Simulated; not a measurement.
# Offsets and T(E) for GaN/AlN, part 3 of 3

Is the second crystal in GaN/AlN a barrier for electrons, for holes, or both? The lead is GaN zinc blende(001) and the layer set into it AlN zinc blende(001), on a common net of side 3.217 Å (+0.0 % and +3.4 % against typed lattice constants near PBE's). Layer spacings come from each crystal relaxed along the normal on that net, and the joins take bond lengths estimated from both crystals. The first steps treat the bulk crystals alone. PBEsol has lattice constants of its own, so the true strain differs. A measured valence offset exists (0.60 eV, GaN higher) and is compared at the end.

PBEsol DFT, plane waves, PAW files (the session's first sound run).

So far. Step 14 (Relaxation): The largest force component on a free atom ends at 0.0050 eV/Å. Step 15 (T(E) with relaxed joins, stack GaN 16 / AlN 12, barrier …): At the listed wavevectors the lead's channels close after +0.12 eV and open again at +1.74 eV (grid energies). At +1.94 eV, 0.2 eV over the upper of these grid energies, the mean transmission is 0.0065, and at -0.08 eV it is 0.068. In the worse lead the potential repeats within 0.4 meV, which the program lets pass.

**16. Band offsets on the relaxed joins**

This step: Band offsets by the line-up of averaged potentials, PBEsol DFT, plane waves, PAW files.

The spacings at the joins set the interface dipole, so the alignment is repeated on the relaxed stack.

The input, align.yaml:

```yaml
offset:
  left: { bulk: { run: GaN.run }, window: [6.094, 10.535], period: 2.2206 }
  right: { bulk: { run: AlN.run }, window: [21.399, 25.566], period: 2.0835 }
  interface: { run: relaxed.run, axis: 3 }
```

The run is started by

```sh
$ dft align-bands align.yaml -- --threads 4 --pin off
```

The job ended after 0.07 s (4 threads of Arm Neoverse V2, shared host).

This step gave:

| Property | Result |
| --- | --- |
| valence-band offset | -0.5670 eV |
| conduction-band offset | 0.6503 eV |
| line-up of the mean potentials | 0.2178 eV |
| climb of the potential across the left window | 2.31e-4 eV |
| climb of the potential across the right window | 0.001853 eV |

The valence offset is -0.57 eV. Inside the windows the averaged potential varies by 0.0025 eV at most, within the program's limit of 0.03 eV. By hand: the valence edge lies +4.327 eV from the mean potential in the first crystal and +3.542 eV in the second, and the means differ by +0.218 eV across the join, so the offset is (+3.542) − (+4.327) + (+0.218) = -0.567 eV.

**17. A repeat with changed settings**

This step: PBEsol DFT, plane waves, PAW files; ballistic transmission by layer matching, the first crystal as both leads; changed: hamiltonian.xc = "revpbe", scf.eigensolver.kind = "davidson", hamiltonian.dispersion = "d4".

System of this step: GaN (16) / AlN (2). The cell holds 18 atoms: 9 N, 8 Ga and 1 Al. Cell: a = 3.217 Å, b = 3.217 Å, c = 19.979 Å, α = 85.4°, β = 85.4°, γ = 90.0°. Regions: 0: GaN, 16 atoms (8 N and 8 Ga); 1: AlN, 2 atoms (1 N and 1 Al). The structure's axis is c.

This run repeats an earlier one, its twin (the barrier run, GaN 16 / AlN 2), with three settings changed (hamiltonian.xc, scf.eigensolver.kind, hamiltonian.dispersion; files written aside). It is meant to test how much rests on the functional, whether the numerical route changes the result or only the time and that a pairwise dispersion term, which adds to the energy and not to the potential, leaves the transmission of fixed atoms as it is. Where the input is shown as a difference, that is against the step before, not the twin.

The input, input.yaml:

```yaml
crystal:
  lattice:
    - [3.217, 0.0, 0.0]
    - [0.0, 3.217, 0.0]
    - [1.6085, 1.6085, 19.8487044043]
  atoms:
    - { symbol: "N", position: [0.5, 0.0, 0.0] }
    - { symbol: Ga, position: [0.4720314077, 0.4720314077, 0.0559371846] }
    - { symbol: "N", position: [-0.0559371846, 0.4440628154, 0.1118743691] }
    - { symbol: Ga, position: [-0.0839057769, -0.0839057769, 0.1678115537] }
    - { symbol: "N", position: [0.3881256309, -0.1118743691, 0.2237487383] }
    - { symbol: Ga, position: [0.3601570386, 0.3601570386, 0.2796859229] }
    - { symbol: "N", position: [-0.1678115537, 0.3321884463, 0.3356231074] }
    - { symbol: Ga, position: [-0.195780146, -0.195780146, 0.391560292] }
    - { symbol: "N", position: [0.2762512617, -0.2237487383, 0.4474974766] }
    - { symbol: Ga, position: [0.2482826694, 0.2482826694, 0.5034346612] }
    - { symbol: "N", position: [-0.2796859229, 0.2203140771, 0.5593718457] }
    - { symbol: Ga, position: [-0.3076545152, -0.3076545152, 0.6153090303] }
    - { symbol: "N", position: [0.1643768926, -0.3356231074, 0.6712462149] }
    - { symbol: Ga, position: [0.1364083003, 0.1364083003, 0.7271833995] }
    - { symbol: "N", position: [-0.391560292, 0.108439708, 0.783120584] }
    - { symbol: Ga, position: [-0.4195288843, -0.4195288843, 0.8390577686] }
    - { symbol: "N", position: [0.053130292, -0.446869708, 0.893739416] }
    - { symbol: Al, position: [0.0268878692, 0.0268878692, 0.9462242616] }
kpoints:
  mp_grid: { grid: [8, 8, 1] }
scf:
  occupations: { method: fixed }
  max_iter: 120
  eigensolver: { kind: davidson }
hamiltonian:
  xc: revpbe
  dispersion: d4
output:
  eigenvalues: true
  transmission:
    leads: [[7, 9]]
    kpoints: [[0.0, 0.0]]
    e_range: [-1.5, 3.6]
    de: 0.06
  write_potential: true
  write_density: true
  volumetric_format: npy
```

The run is started by

```sh
$ dft run input.yaml --threads 4 --pin off --max-ram 10240MiB --backend cpu --events-out ev --progress --plain --runs-dir out
```

Run time: 28 s. Hardware: 4 threads; peak memory 0.97 GiB.

This step gave:

```yaml
free_energy: -34323.2593 eV
fermi_energy: 9.464 eV
gap_on_the_k_mesh: 1.836 eV
potential_step_in_the_lower_lead: 1.2 meV
```

One spin. The transmission, mean over the listed wavevectors by energy, zero at the highest filled level on the SCF mesh:

energy (eV), transmission, mean over the listed wavevectors and a bar:
```
   -1.380       2.25 ##############################
   -1.200       2.20 #############################
   -1.020       2.15 #############################
   -0.780       2.05 ###########################
   -0.600       1.94 ##########################
   -0.420       1.77 ########################
   -0.180       1.34 ##################
    0.000       0.64 #########
    0.180       0.00 
    0.420       0.00 
    0.600       0.00 
    0.780       0.00 
    1.020       0.00 
    1.200       0.00 
    1.380       0.00 
    1.620       0.00 
    1.800       0.50 #######
    1.980       0.75 ##########
    2.220       0.83 ###########
    2.400       0.86 ###########
    2.580       0.88 ############
    2.820       0.89 ############
    3.000       0.88 ############
    3.180       0.60 ########
    3.420       1.54 #####################
    3.600       1.76 ########################
```

The mean transmission between -1.50 and +3.60 eV is 0.912 against 0.961 in the twin: a change of -5 %, at 1.4 times the CPU time.

**18. Summary of results**

* valence-band offset (barrier less lead): -0.745 eV
* conduction-band offset (barrier less lead): 0.472 eV
* valence-band offset, relaxed joins: -0.567 eV
* conduction-band offset, relaxed joins: 0.650 eV

What this shows: On joins as laid the valence offset is -0.74 eV and the conduction offset +0.47 eV. The second crystal's gap straddles the lead's (type I), so it is a barrier for electrons and for holes. Relaxing the joins moves the cell's gap from 2.03 to 2.02 eV. The offsets join the lowest edges, whatever their valley, so carriers of one wavevector can meet a higher barrier. On relaxed joins the offsets are -0.57 and +0.65 eV, of the same type. Experiment puts the valence edge of GaN 0.60 ± 0.24 eV above that of AlN (photoemission on the polar wurtzite face, quoted from earlier work; Band offsets of non-polar A-plane GaN/AlN and AlN/GaN heterostructures measured by X-ray photoemission spectroscopy, 2014). This run gives +0.57 eV, within 0.1 eV of it. Strain and layer thickness needn't match the sample's. A semilocal functional narrows gaps, and that error enters the offsets. The transmission is the mean over the listed wavevectors alone, without spin-orbit coupling.

[Logs are printed without paths, hosts, clocks, repeated set-up lines and the standing remarks that a program may print on its own settings, such as how far it seeks lower states.]

[Hosts, paths, dates, database ids (printed as entryN), source tags and the programs' standing remarks are cut or masked in the printed files.]
